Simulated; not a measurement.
# Convergence of a linear-scaling basis for diamond-structure Si, size series (64 atoms), part 2 of 3

Wanted: errors and times of a linear-scaling basis for diamond-structure Si, size series (64 atoms). A setting counts as converged where the r.m.s. difference of forces stays under 1 % of the r.m.s. force.

Kohn-Sham DFT, PBE, PAW (set soft_2), plane waves.

The cell: 64 Si. The Brillouin zone is sampled at Γ only, in a cell whose shortest periodic width is 11 Å.

So far. Step 4 (Support functions medium): Forces differ from the reference by 0.094 meV/Å r.m.s., 0.012 % of their size, well within a tolerance of 1 %. It took 3.0 times the reference's time (shared host, so rough). The two runs also began from different starting densities, which bears on cycles and time. Step 5 (Support functions low): Forces differ from the reference by 0.12 meV/Å r.m.s., 0.014 % of their size, well within a tolerance of 1 %. It took 2.7 times the reference's time (shared host, so rough).

**6. Support functions high**

The cell is solved in localised support functions. Besides, the program derives a nominal cutoff of 420 eV for this run, against the reference's 750.

This step: Kohn-Sham DFT, PBE, PAW (set soft_2), localised support functions (high).

input.yaml

```yaml
crystal:
  lattice:
    - [10.862, 0.0, 0.0]
    - [0.0, 10.862, 0.0]
    - [0.0, 0.0, 10.862]
  atoms:
    [... the 64 atom lines of step 2 ...]
kpoints:
  mp_grid: { grid: [1, 1, 1] }
hamiltonian:
  xc: pbe
scf:
  occupations: { method: fixed }
  eigensolver: { kind: { support_functions: { accuracy: high } } }
  max_iter: 150
output:
  forces: true
  eigenvalues: true
```

On the command line:

```console
> dft run input.yaml --threads 4 --pin off --max-ram 8192MiB --backend cpu --events-out ev --progress --plain --runs-dir out
```

The log of the run:

```text
[...]
Crystal: 64 atoms, lattice volume = 1281.532 Å³
Basis set: ecut = 420 eV, 25173 PW (Γ), exchange–correlation on 150×150×150 points (8 copies of the dense FFT grid, shifted against one another)
Bands: 154, of which v1, the nominal top of the filled ones, is band 128 counted from 1 (127 counted from 0)
Symmetry: 1 space group operations
k-points: 1
[...]
SCF iter   1: F=—  HF=-40674.486437 eV  |F-HF|=—  |Δ(HF+E_count)|=         —  Δρ=4.13e-2  dr2=2.03e1  ethr=1.00e-1
[...]
SCF iter  10: F=—  HF=-40681.777063 eV  |F-HF|=—  |Δ(HF+E_count)|=   4.34e-6  Δρ=9.43e-7  dr2=1.88e-8  ethr=8.65e-11  κ⁻¹=4.3e-9(r=7)
SCF iter  11: F=-40681.777065 eV  HF=-40681.777065 eV  |F-HF|=5.46e-10  |Δ(HF+E_count)|=   2.22e-6  Δρ=2.17e-7  dr2=6.60e-10  ethr=7.34e-12
SCF 1 converged in 11 iterations: F = -40681.777069 eV  dr2 = 6.60e-10
[...]
SCF converged after 11 iterations
[...]
Free energy (F): -40681.777069 eV
[...]
Internal energy: -40681.777069 eV  (E = F + TS)
E sigma→0 (E₀):  -40681.777069 eV
Fermi energy:    6.395749 eV
[...]
Σ components = -40681.777069   (vs F -40681.777069, Δ=0.00e0)
--- Forces (eV/Å), atoms counted from 1 ---
  atom   1  Si     0.96562909     0.84419594     0.20781465
  atom   2  Si    -0.79895084     0.74003805    -0.95675430
  atom   3  Si     1.71711825     0.29623971    -0.58862450
  atom   4  Si    -0.52582436     0.64068503    -1.42769280
[...]
atom  64  Si     0.71118316     0.43929677     1.16931855
  max |Σ_I F_I| component: 6.98e-5 eV/Å
--- Band table (eV) ---
[...]
```

The job ended after 78 s (4 threads of Arm Neoverse V2, shared host; peak memory 3.4 GiB).

Keys that differ from the reference: basis.ecutwfc removed, support_functions.accuracy = "high" and scf.max_iter = 150.

Forces differ from the reference by 0.013 meV/Å r.m.s., 0.0015 % of their size, well within a tolerance of 1 %. It took 8.7 times the reference's time (shared host, so rough). The two runs also began from different starting densities, which bears on cycles and time.

**7. Support functions medium, radius 3.94 Å**

The radius confines each support function; a larger one gives more freedom and more work per atom. Besides, the program derives a nominal cutoff of 420 eV for this run, against the reference's 750.

This step: Kohn-Sham DFT, PBE, PAW (set soft_2), localised support functions (medium).

input.yaml, the sections that differ from step 6:

```yaml
scf:
  occupations: { method: fixed }
  eigensolver: { kind: { support_functions: { accuracy: medium, radius: 3.94 } } }
  max_iter: 150
# crystal, kpoints, hamiltonian, output: as in step 6
```

The log of the run:

```text
[...]
Crystal: 64 atoms, lattice volume = 1281.532 Å³
Basis set: ecut = 420 eV, 25173 PW (Γ), exchange–correlation on 150×150×150 points (8 copies of the dense FFT grid, shifted against one another)
Bands: 154, of which v1, the nominal top of the filled ones, is band 128 counted from 1 (127 counted from 0)
Symmetry: 1 space group operations
k-points: 1
[...]
SCF iter   1: F=—  HF=-40671.858549 eV  |F-HF|=—  |Δ(HF+E_count)|=         —  Δρ=4.14e-2  dr2=1.98e1  ethr=1.00e-1
[...]
SCF iter   8: F=—  HF=-40681.749143 eV  |F-HF|=—  |Δ(HF+E_count)|=   3.31e-3  Δρ=1.15e-5  dr2=2.58e-6  ethr=1.04e-8  κ⁻¹=6.5e-8(r=6)
SCF iter   9: F=-40681.751412 eV  HF=-40681.751412 eV  |F-HF|=3.26e-8  |Δ(HF+E_count)|=   2.27e-3  Δρ=3.39e-6  dr2=2.38e-7  ethr=1.01e-9
SCF 1 converged in 9 iterations: F = -40681.774099 eV  dr2 = 2.38e-7
[...]
SCF converged after 9 iterations
[...]
Free energy (F): -40681.774099 eV
[...]
Internal energy: -40681.774099 eV  (E = F + TS)
E sigma→0 (E₀):  -40681.774099 eV
Fermi energy:    6.395941 eV
[...]
Σ components = -40681.774099   (vs F -40681.774099, Δ=0.00e0)
--- Forces (eV/Å), atoms counted from 1 ---
  atom   1  Si     0.96561242     0.84418760     0.20777478
  atom   2  Si    -0.79917521     0.74037649    -0.95659637
  atom   3  Si     1.71742223     0.29622836    -0.58843997
  atom   4  Si    -0.52581668     0.64069186    -1.42795897
[...]
atom  64  Si     0.71114956     0.43908399     1.16939522
  max |Σ_I F_I| component: 1.10e-3 eV/Å
--- Band table (eV) ---
[...]
```

It took 24 s on 4 threads; peak memory 1.8 GiB.

Keys that differ from the reference: basis.ecutwfc removed, support_functions.accuracy = "medium", support_functions.radius = 3.94 and scf.max_iter = 150.

Forces differ from the reference by 0.20 meV/Å r.m.s., 0.025 % of their size, well within a tolerance of 1 %. It took 2.7 times the reference's time (shared host, so rough). The two runs also began from different starting densities, which bears on cycles and time.

**8. Support functions medium, radius 4.26 Å**

The radius confines each support function; a larger one gives more freedom and more work per atom. Besides, the program derives a nominal cutoff of 420 eV for this run, against the reference's 750.

input.yaml, the sections that differ from step 7:

```yaml
scf:
  occupations: { method: fixed }
  eigensolver: { kind: { support_functions: { accuracy: medium, radius: 4.26 } } }
  max_iter: 150
# crystal, kpoints, hamiltonian, output: as in step 7
```

The log of the run:

```text
[...]
Crystal: 64 atoms, lattice volume = 1281.532 Å³
Basis set: ecut = 420 eV, 25173 PW (Γ), exchange–correlation on 150×150×150 points (8 copies of the dense FFT grid, shifted against one another)
Bands: 154, of which v1, the nominal top of the filled ones, is band 128 counted from 1 (127 counted from 0)
Symmetry: 1 space group operations
k-points: 1
[...]
SCF iter   1: F=—  HF=-40674.442556 eV  |F-HF|=—  |Δ(HF+E_count)|=         —  Δρ=4.15e-2  dr2=2.00e1  ethr=1.00e-1
[...]
SCF iter   8: F=—  HF=-40681.772563 eV  |F-HF|=—  |Δ(HF+E_count)|=   4.00e-4  Δρ=1.58e-5  dr2=4.72e-6  ethr=6.77e-9  κ⁻¹=7.3e-8(r=6)
SCF iter   9: F=-40681.772819 eV  HF=-40681.772819 eV  |F-HF|=2.63e-7  |Δ(HF+E_count)|=   2.57e-4  Δρ=5.27e-6  dr2=6.09e-7  ethr=1.84e-9
SCF 1 converged in 9 iterations: F = -40681.774102 eV  dr2 = 6.09e-7
[...]
SCF converged after 9 iterations
[...]
Free energy (F): -40681.774102 eV
[...]
Internal energy: -40681.774102 eV  (E = F + TS)
E sigma→0 (E₀):  -40681.774102 eV
Fermi energy:    6.395899 eV
[...]
Σ components = -40681.774102   (vs F -40681.774102, Δ=0.00e0)
--- Forces (eV/Å), atoms counted from 1 ---
  atom   1  Si     0.96568668     0.84419632     0.20788031
  atom   2  Si    -0.79894942     0.74001822    -0.95671873
  atom   3  Si     1.71715599     0.29617363    -0.58857291
  atom   4  Si    -0.52579241     0.64066533    -1.42774714
[...]
atom  64  Si     0.71120567     0.43928097     1.16941452
  max |Σ_I F_I| component: 4.56e-4 eV/Å
--- Band table (eV) ---
[...]
```

Run time: 31 s. Hardware: 4 threads; peak memory 2.1 GiB; 2 min of CPU time.

Keys that differ from the reference: basis.ecutwfc removed, support_functions.accuracy = "medium", support_functions.radius = 4.26 and scf.max_iter = 150.

Forces differ from the reference by 0.051 meV/Å r.m.s., 0.0064 % of their size, well within a tolerance of 1 %. It took 3.5 times the reference's time (shared host, so rough). The two runs also began from different starting densities, which bears on cycles and time.

**9. Support functions medium, radius 4.55 Å**

The radius confines each support function; a larger one gives more freedom and more work per atom. Besides, the program derives a nominal cutoff of 420 eV for this run, against the reference's 750.

input.yaml, the sections that differ from step 8:

```yaml
scf:
  occupations: { method: fixed }
  eigensolver: { kind: { support_functions: { accuracy: medium, radius: 4.55 } } }
  max_iter: 150
# crystal, kpoints, hamiltonian, output: as in step 8
```

The log of the run:

```text
[...]
Crystal: 64 atoms, lattice volume = 1281.532 Å³
Basis set: ecut = 420 eV, 25173 PW (Γ), exchange–correlation on 150×150×150 points (8 copies of the dense FFT grid, shifted against one another)
Bands: 154, of which v1, the nominal top of the filled ones, is band 128 counted from 1 (127 counted from 0)
Symmetry: 1 space group operations
k-points: 1
[...]
SCF iter   1: F=—  HF=-40674.653705 eV  |F-HF|=—  |Δ(HF+E_count)|=         —  Δρ=4.14e-2  dr2=2.01e1  ethr=1.00e-1
[...]
SCF iter   8: F=—  HF=-40681.773861 eV  |F-HF|=—  |Δ(HF+E_count)|=   1.37e-4  Δρ=1.80e-5  dr2=5.99e-6  ethr=5.51e-9  κ⁻¹=8.1e-8(r=6)
SCF iter   9: F=-40681.773923 eV  HF=-40681.773924 eV  |F-HF|=1.63e-7  |Δ(HF+E_count)|=   6.26e-5  Δρ=4.53e-6  dr2=4.39e-7  ethr=2.34e-9
SCF 1 converged in 9 iterations: F = -40681.774102 eV  dr2 = 4.39e-7
[...]
SCF converged after 9 iterations
[...]
Free energy (F): -40681.774102 eV
[...]
Internal energy: -40681.774102 eV  (E = F + TS)
E sigma→0 (E₀):  -40681.774102 eV
Fermi energy:    6.395890 eV
[...]
Σ components = -40681.774102   (vs F -40681.774102, Δ=0.00e0)
--- Forces (eV/Å), atoms counted from 1 ---
  atom   1  Si     0.96568252     0.84416764     0.20786299
  atom   2  Si    -0.79893993     0.74003533    -0.95673044
  atom   3  Si     1.71716336     0.29621809    -0.58862526
  atom   4  Si    -0.52581599     0.64073762    -1.42772154
[...]
atom  64  Si     0.71122194     0.43926725     1.16937438
  max |Σ_I F_I| component: 2.42e-4 eV/Å
--- Band table (eV) ---
[...]
```

It took 35 s on 4 threads; peak memory 2.3 GiB.

Keys that differ from the reference: basis.ecutwfc removed, support_functions.accuracy = "medium", support_functions.radius = 4.55 and scf.max_iter = 150.

Forces differ from the reference by 0.045 meV/Å r.m.s., 0.0056 % of their size, well within a tolerance of 1 %. It took 3.9 times the reference's time (shared host, so rough). The two runs also began from different starting densities, which bears on cycles and time.

**10. Support functions medium, radius 4.87 Å**

The radius confines each support function; a larger one gives more freedom and more work per atom. Besides, the program derives a nominal cutoff of 420 eV for this run, against the reference's 750.

input.yaml, the sections that differ from step 9:

```yaml
scf:
  occupations: { method: fixed }
  eigensolver: { kind: { support_functions: { accuracy: medium, radius: 4.87 } } }
  max_iter: 150
# crystal, kpoints, hamiltonian, output: as in step 9
```

The log of the run:

```text
[...]
Crystal: 64 atoms, lattice volume = 1281.532 Å³
Basis set: ecut = 420 eV, 25173 PW (Γ), exchange–correlation on 150×150×150 points (8 copies of the dense FFT grid, shifted against one another)
Bands: 154, of which v1, the nominal top of the filled ones, is band 128 counted from 1 (127 counted from 0)
Symmetry: 1 space group operations
k-points: 1
[...]
SCF iter   1: F=—  HF=-40674.462969 eV  |F-HF|=—  |Δ(HF+E_count)|=         —  Δρ=4.13e-2  dr2=2.03e1  ethr=1.00e-1
[...]
SCF iter   8: F=—  HF=-40681.774067 eV  |F-HF|=—  |Δ(HF+E_count)|=   7.62e-5  Δρ=1.88e-5  dr2=6.32e-6  ethr=5.66e-9  κ⁻¹=8.6e-8(r=6)
SCF iter   9: F=-40681.774083 eV  HF=-40681.774083 eV  |F-HF|=3.66e-8  |Δ(HF+E_count)|=   1.63e-5  Δρ=3.17e-6  dr2=2.17e-7  ethr=2.47e-9
SCF 1 converged in 9 iterations: F = -40681.774102 eV  dr2 = 2.17e-7
[...]
SCF converged after 9 iterations
[...]
Free energy (F): -40681.774102 eV
[...]
Internal energy: -40681.774102 eV  (E = F + TS)
E sigma→0 (E₀):  -40681.774102 eV
Fermi energy:    6.395856 eV
[...]
Σ components = -40681.774102   (vs F -40681.774102, Δ=0.00e0)
--- Forces (eV/Å), atoms counted from 1 ---
  atom   1  Si     0.96568802     0.84416260     0.20786852
  atom   2  Si    -0.79895362     0.74003098    -0.95675702
  atom   3  Si     1.71716275     0.29621627    -0.58864633
  atom   4  Si    -0.52582499     0.64071564    -1.42772528
[...]
atom  64  Si     0.71122143     0.43928007     1.16938189
  max |Σ_I F_I| component: 1.52e-4 eV/Å
--- Band table (eV) ---
[...]
```

It took 44 s on 4 threads; peak memory 2.6 GiB; 2.9 min of CPU time.

Keys that differ from the reference: basis.ecutwfc removed, support_functions.accuracy = "medium", support_functions.radius = 4.87 and scf.max_iter = 150.

Forces differ from the reference by 0.045 meV/Å r.m.s., 0.0056 % of their size, well within a tolerance of 1 %. It took 4.8 times the reference's time (shared host, so rough). The two runs also began from different starting densities, which bears on cycles and time.

**11. Support functions medium, radius 5.48 Å**

The radius confines each support function; a larger one gives more freedom and more work per atom. Besides, the program derives a nominal cutoff of 420 eV for this run, against the reference's 750.

input.yaml, the sections that differ from step 10:

```yaml
scf:
  occupations: { method: fixed }
  eigensolver: { kind: { support_functions: { accuracy: medium, radius: 5.48 } } }
  max_iter: 150
# crystal, kpoints, hamiltonian, output: as in step 10
```

The log of the run:

```text
[...]
Crystal: 64 atoms, lattice volume = 1281.532 Å³
Basis set: ecut = 420 eV, 25173 PW (Γ), exchange–correlation on 150×150×150 points (8 copies of the dense FFT grid, shifted against one another)
Bands: 154, of which v1, the nominal top of the filled ones, is band 128 counted from 1 (127 counted from 0)
Symmetry: 1 space group operations
k-points: 1
[...]
SCF iter   1: F=—  HF=-40674.380379 eV  |F-HF|=—  |Δ(HF+E_count)|=         —  Δρ=4.15e-2  dr2=2.08e1  ethr=1.00e-1
[...]
SCF iter   8: F=—  HF=-40681.774099 eV  |F-HF|=—  |Δ(HF+E_count)|=   5.74e-5  Δρ=1.93e-5  dr2=6.74e-6  ethr=4.46e-9  κ⁻¹=6.7e-8(r=6)
SCF iter   9: F=-40681.774097 eV  HF=-40681.774097 eV  |F-HF|=1.48e-7  |Δ(HF+E_count)|=   2.34e-6  Δρ=2.94e-6  dr2=1.89e-7  ethr=2.63e-9
SCF 1 converged in 9 iterations: F = -40681.774102 eV  dr2 = 1.89e-7
[...]
SCF converged after 9 iterations
[...]
Free energy (F): -40681.774102 eV
[...]
Internal energy: -40681.774102 eV  (E = F + TS)
E sigma→0 (E₀):  -40681.774102 eV
Fermi energy:    6.395861 eV
[...]
Σ components = -40681.774102   (vs F -40681.774102, Δ=0.00e0)
--- Forces (eV/Å), atoms counted from 1 ---
  atom   1  Si     0.96569945     0.84415290     0.20790561
  atom   2  Si    -0.79894685     0.74002406    -0.95675642
  atom   3  Si     1.71714792     0.29616982    -0.58864061
  atom   4  Si    -0.52583521     0.64069975    -1.42771713
[...]
atom  64  Si     0.71122866     0.43930810     1.16939909
  max |Σ_I F_I| component: 1.72e-4 eV/Å
--- Band table (eV) ---
[...]
```

Wall time 72 s (4 threads); peak memory 3.4 GiB.

Keys that differ from the reference: basis.ecutwfc removed, support_functions.accuracy = "medium", support_functions.radius = 5.48 and scf.max_iter = 150.

Forces differ from the reference by 0.051 meV/Å r.m.s., 0.0063 % of their size, well within a tolerance of 1 %. It took 8.0 times the reference's time (shared host, so rough). The two runs also began from different starting densities, which bears on cycles and time.

**12. Support functions medium, radius 6.09 Å**

The radius confines each support function; a larger one gives more freedom and more work per atom. Besides, the program derives a nominal cutoff of 420 eV for this run, against the reference's 750.

input.yaml, the sections that differ from step 11:

```yaml
scf:
  occupations: { method: fixed }
  eigensolver: { kind: { support_functions: { accuracy: medium, radius: 6.09 } } }
  max_iter: 150
# crystal, kpoints, hamiltonian, output: as in step 11
```

The log of the run:

```text
[...]
Crystal: 64 atoms, lattice volume = 1281.532 Å³
Basis set: ecut = 420 eV, 25173 PW (Γ), exchange–correlation on 150×150×150 points (8 copies of the dense FFT grid, shifted against one another)
Bands: 154, of which v1, the nominal top of the filled ones, is band 128 counted from 1 (127 counted from 0)
Symmetry: 1 space group operations
k-points: 1
[...]
SCF iter   1: F=—  HF=-40674.453507 eV  |F-HF|=—  |Δ(HF+E_count)|=         —  Δρ=4.16e-2  dr2=2.09e1  ethr=1.00e-1
[...]
SCF iter   8: F=—  HF=-40681.774100 eV  |F-HF|=—  |Δ(HF+E_count)|=   5.70e-5  Δρ=1.87e-5  dr2=6.21e-6  ethr=5.71e-9  κ⁻¹=5.1e-8(r=6)
SCF iter   9: F=-40681.774101 eV  HF=-40681.774101 eV  |F-HF|=1.04e-7  |Δ(HF+E_count)|=   1.13e-6  Δρ=3.67e-6  dr2=2.62e-7  ethr=2.43e-9
SCF 1 converged in 9 iterations: F = -40681.774102 eV  dr2 = 2.62e-7
[...]
SCF converged after 9 iterations
[...]
Free energy (F): -40681.774102 eV
[...]
Internal energy: -40681.774102 eV  (E = F + TS)
E sigma→0 (E₀):  -40681.774102 eV
Fermi energy:    6.395848 eV
[...]
Σ components = -40681.774102   (vs F -40681.774102, Δ=0.00e0)
--- Forces (eV/Å), atoms counted from 1 ---
  atom   1  Si     0.96568026     0.84415363     0.20787267
  atom   2  Si    -0.79895739     0.74002537    -0.95674145
  atom   3  Si     1.71714341     0.29619793    -0.58864032
  atom   4  Si    -0.52581849     0.64070409    -1.42770046
[...]
atom  64  Si     0.71121807     0.43929352     1.16937104
  max |Σ_I F_I| component: 1.29e-4 eV/Å
--- Band table (eV) ---
[...]
```

Wall time 2 min (4 threads); peak memory 4.3 GiB.

Keys that differ from the reference: basis.ecutwfc removed, support_functions.accuracy = "medium", support_functions.radius = 6.09 and scf.max_iter = 150.

Forces differ from the reference by 0.043 meV/Å r.m.s., 0.0053 % of their size, well within a tolerance of 1 %. It took 13 times the reference's time (shared host, so rough). The two runs also began from different starting densities, which bears on cycles and time.

**13. Support functions medium, radius 3.45 Å**

The radius confines each support function; a larger one gives more freedom and more work per atom.

input.yaml, the sections that differ from step 12:

```yaml
scf:
  occupations: { method: fixed }
  eigensolver: { kind: { support_functions: { accuracy: medium, radius: 3.45 } } }
  max_iter: 150
# crystal, kpoints, hamiltonian, output: as in step 12
```

The log of the run:

```text
Warning: scf.eigensolver.kind.support_functions: disabling space-group detection — the functions' gradient is summed over unrotated k-points, so no spatial operation reduces the k-mesh or symmetrises the density; time reversal is kept, so that k and −k are solved as one point where they differ and the mesh holds both, and exact exchange and, on two spinor components, a DFT+U term hold to it where the run has them: [...]
settings of this run that can trade accuracy for cost: scf.eigensolver.kind.support_functions [...]
Engine: dft, aarch64-unknown-linux-gnu
Pseudopotentials: kind: paw
Pseudopotential: Si, paw, valence charge 4, recommended cutoff 420 eV (normal), Si.paw
[... 5 lines on functional and potentials left out ...]
Error: SCF: the radius of support functions is under 3.86 Å, the least for these sites at the functions' level (scf.eigensolver.kind.support_functions.accuracy). Use scf.eigensolver.kind: auto, or type scf.eigensolver.kind.support_functions.radius at least as long, [...]
```

Run time: 0.42 s. Hardware: 4 threads; peak memory 0.19 GiB.

The program refuses radii under 3.86 Å for these atoms at this level.

[end of part 2 of 3]

[Logs are printed without paths, hosts, clocks, repeated set-up lines and the standing remarks that a program may print on its own settings, such as how far it seeks lower states.]

[Hosts, paths, dates, database ids (printed as entryN), source tags and the programs' standing remarks are cut or masked in the printed files.]
